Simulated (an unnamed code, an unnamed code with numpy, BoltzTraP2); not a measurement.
# Strain and the band edges of La2AsN (invented, CuAu-ordered zincblende type), part 2 of 2

Wanted: volume and shear deformation potentials of La2AsN (invented, CuAu-ordered zincblende type), with elastic constants from the same runs. The cell was relaxed beforehand at this level; its volume lies 30.6 % under that of the starting entry.

unnamed code; DFT PBE, scalar-relativistic, plane waves, PAW.

So far. Step 5 (Strained cell: uniform, -0.5 %): The pressure is 0.95 GPa.

### Step 8. Strained cell: along z, +0.5 %

A stretch along z gives the potentials and stresses for that axis.

The input, input.yaml:

```yaml
crystal:
  lattice:
    - [4.3805266614, 0.0, 0.0]
    - [0.0, 4.3805266614, 0.0]
    - [0.0, 0.0, 6.1046170993]
  atoms:
    - { symbol: "N", position: [0.0, 0.0, 0.0] }
    - { symbol: As, position: [0.5, 0.5, 0.5] }
    - { symbol: La, position: [0.0, 0.5, 0.1857241212] }
    - { symbol: La, position: [0.5, 0.0, 0.8142758788] }
kpoints:
  mp_grid: { grid: [6, 6, 6] }
hamiltonian:
  xc: pbe
scf:
  occupations: { method: gaussian, width: 0.01 }
  n_extra_bands: 8
output:
  forces: true
  stress: true
  eigenvalues: true
  eigenstates: { kpoints: [[0.0, 0.0, 0.0], [0.0, 0.0, 0.0]] }
  write_potential: true
  volumetric_format: npy
relax:
  adjacent_minimum: "off"
  f_tol: 0.002
  max_steps: 30
```

Started as:

```bash
$ dft run input.yaml --threads 2 --pin off --max-ram 5120MiB --backend cpu --events-out ev --progress --plain --runs-dir out
```

Numbers of over 12 decimals in the logs are rounded to 6 here.

Log:

```text
[...]
Crystal: 4 atoms, lattice volume = 117.142 Å³
Basis set: ecut = 420 eV, 2317 PW (Γ), exchange–correlation on 60×60×90 points (8 copies of the dense FFT grid, shifted against one another)
Bands: 29, of which v1, the nominal top of the filled ones, is band 21 counted from 1 (20 counted from 0)
Symmetry: 8 space group operations
[...]
k-point 39: bands = [... 17 lower, 6.9885, 6.9885, 7.3460, 7.7012, 9.3436, 9.9297, 10.1053, 10.1053, ... 4 higher]
--- Relaxed structure (4 steps of the walk, 3 accepted, 0 SCFs on fresh bases) ---
  F+E_penalty+E_count = -17744.71108092 eV   max|allowed force component| = 1.480e-4 eV/Å
  atoms:
    - { symbol: N, position: [0, 0.0, 0.0] }
    - { symbol: As, position: [0.5, 0.5, 0.500000] }
    - { symbol: La, position: [0, 0.5, 0.186263] }
    - { symbol: La, position: [0.5, 0.0, 0.813737] }
[key lines of the parts left out:]
SCF converged after 4 iterations
Free energy (F): -17744.711081 eV
Fermi energy:    8.176728 eV
P = ⅓ Tr σ = -0.2785 GPa (-2.785 kbar)
```

Elapsed: 24 s, on 2 threads of AMD EPYC 7R43, shared host; peak memory 0.5 GiB; 46 s of CPU time.

From the run's Fermi level; bands 1 to 21 are filled. Levels at the listed points:

```tsv
k1	k2	k3	band 19 (eV)	band 20 (eV)	band 21 (eV)	band 22 (eV)	band 23 (eV)	band 24 (eV)
0	0	0	-1.756	-0.1751	-0.1751	0.1749	1.708	2.482
0	0	0	-1.756	-0.1751	-0.1751	0.1749	1.708	2.482
```

### Step 9. Strained cell: along z, -0.5 %

The opposite sign, so that central differences cancel the even orders.

The cell differs from the one that the last finished run ended in (c 6.105 → 6.044 Å).

input.yaml, as its differences from that of step 8:

```diff
@@ -4,3 +4,3 @@
     - [0.0, 4.3805266614, 0.0]
-    - [0.0, 0.0, 6.1046170993]
+    - [0.0, 0.0, 6.0438746406]
   atoms:
```

Log:

```text
[...]
Crystal: 4 atoms, lattice volume = 115.976 Å³
Basis set: ecut = 420 eV, 2293 PW (Γ), exchange–correlation on 60×60×90 points (8 copies of the dense FFT grid, shifted against one another)
Bands: 29, of which v1, the nominal top of the filled ones, is band 21 counted from 1 (20 counted from 0)
Symmetry: 8 space group operations
[...]
k-point 39: bands = [... 17 lower, 7.0991, 7.0991, 7.4803, 7.8033, 9.4587, 10.0425, 10.2158, 10.2158, ... 4 higher]
--- Relaxed structure (4 steps of the walk, 3 accepted, 0 SCFs on fresh bases) ---
  F+E_penalty+E_count = -17744.71118407 eV   max|allowed force component| = 5.432e-5 eV/Å
  atoms:
    - { symbol: N, position: [0, 0.0, 0.0] }
    - { symbol: As, position: [0.5, 0.5, 0.500000] }
    - { symbol: La, position: [0, 0.5, 0.185325] }
    - { symbol: La, position: [0.5, 0.0, 0.814675] }
[key lines of the parts left out:]
SCF converged after 4 iterations
Free energy (F): -17744.711184 eV
Fermi energy:    8.296051 eV
P = ⅓ Tr σ = 0.2957 GPa (2.957 kbar)
```

The job ended after 21 s (2 threads; peak memory 0.5 GiB).

From the run's Fermi level; bands 1 to 21 are filled. Levels at the listed points:

```tsv
k1	k2	k3	band 19 (eV)	band 20 (eV)	band 21 (eV)	band 22 (eV)	band 23 (eV)	band 24 (eV)
0	0	0	-1.772	-0.1897	-0.1897	0.1895	1.704	2.466
0	0	0	-1.772	-0.1897	-0.1897	0.1895	1.704	2.466
```

### Step 10. Deformation potentials

Levels of different cells share no zero. Differences between bands need none; single edges are taken against the potential at the nuclei and a deep semicore band.

This step: DFT PBE, scalar-relativistic, plane waves, PAW (unnamed code with numpy post-processing).

Numbers from this step:

```yaml
modulus_for_uniform_scaling_voigt: 60.8 GPa
conduction_volume_potential: -1.283 eV, from the deepest semicore band
valence_volume_potential: -0.842 eV, from the deepest semicore band
longitudinal_constants: 84.4, 84.4, 56.3 GPa, along x, y and z of the run's Cartesian frame, ions relaxed
effective_acoustic_potentials: 2.35, 1.16 eV, electrons and holes, as the scattering model takes them: the volume part, with a shear part where a uniaxial potential or b and d were obtained; below cubic symmetry the r.m.s. over the strain directions that were run, each counted once
bulk_modulus: 55.6 GPa
volume_deformation_potential_of_the_gap: -0.441 eV, dE_gap/dlnV
pressure_coefficient_of_the_gap: 76.3 meV/GPa
```

Central differences at +-0.005; hydro per unit volume strain; mean over a degenerate set; potential at the nuclei: smooth potential under a Gaussian of 0.2 Å, mean over atoms; neither reference gives absolute potentials. Deformation, by row:

```tsv
strain	band	point	kx (Å⁻¹)	ky (Å⁻¹)	kz (Å⁻¹)	dE/d(strain), from the electrostatic potential at the nuclei (eV)	the same from the deepest semicore band (eV)	lowest branch less the mean (eV)	highest branch less the mean (eV)
hydro	conduction	Γ	0	0	0	0.938	-1.283	-	-
hydro	valence	Γ	0	0	0	1.379	-0.842	0	0
xx	conduction	Γ	0	0	0	1.55	-0.266	-	-
xx	valence	Γ	0	0	0	0.746	-1.069	-1.189	1.189
zz	conduction	Γ	0	0	0	-0.277	-3.308	-	-
zz	valence	Γ	0	0	0	2.646	-0.386	0	0
```

One per cent more volume, by uniform scaling, moves the gap of 0.36 eV by -4 meV.

### Step 11. Outcome

* modulus for uniform scaling (Voigt): 60.8 GPa
* conduction volume potential: -1.283 eV, from the deepest semicore band
* valence volume potential: -0.842 eV, from the deepest semicore band
* longitudinal constants: 84.4, 84.4, 56.3 GPa, along x, y and z of the run's Cartesian frame, ions relaxed
* effective acoustic potentials: 2.35, 1.16 eV, electrons and holes, as the scattering model takes them: the volume part, with a shear part where a uniaxial potential or b and d were obtained; below cubic symmetry the r.m.s. over the strain directions that were run, each counted once
* bulk modulus: 55.6 GPa
* volume deformation potential of the gap: -0.441 eV, dE_gap/dlnV
* pressure coefficient of the gap: 76.3 meV/GPa

In words: The gap changes by -0.44 eV per unit of uniform volume strain, and by 76 meV per GPa of hydrostatic pressure. Uniform shrinking of the cell opens the gap. Pressure strains the axes unevenly, so the pressure coefficient follows from the strain along each axis and is not the volume potential over the bulk modulus. Differences between bands need no reference. Shifts of a single edge depend on the reference, and neither one used here is absolute. Spin–orbit coupling is left out, which can shift and split bands of the heavier elements. The structure was built on a prototype and is not known to exist; its stability against other structures was not tested. Heavy hole masses rest on level differences of a few meV, which the changing plane-wave count disturbs at this cutoff; they can be off by a quarter. Below cubic symmetry pressure strains the axes unequally, so the pressure coefficient is built from the potentials along the axes and differs from −a/B.

[Launcher and loader lines and one remark on files are left out of these logs.]

[Logs are printed without paths, hosts, clocks, repeated set-up lines and the standing remarks that a program may print on its own settings, such as how far it seeks lower states.]

[Hosts, paths, dates, database ids (printed as entryN), source tags and the programs' standing remarks are cut or masked in the printed files.]
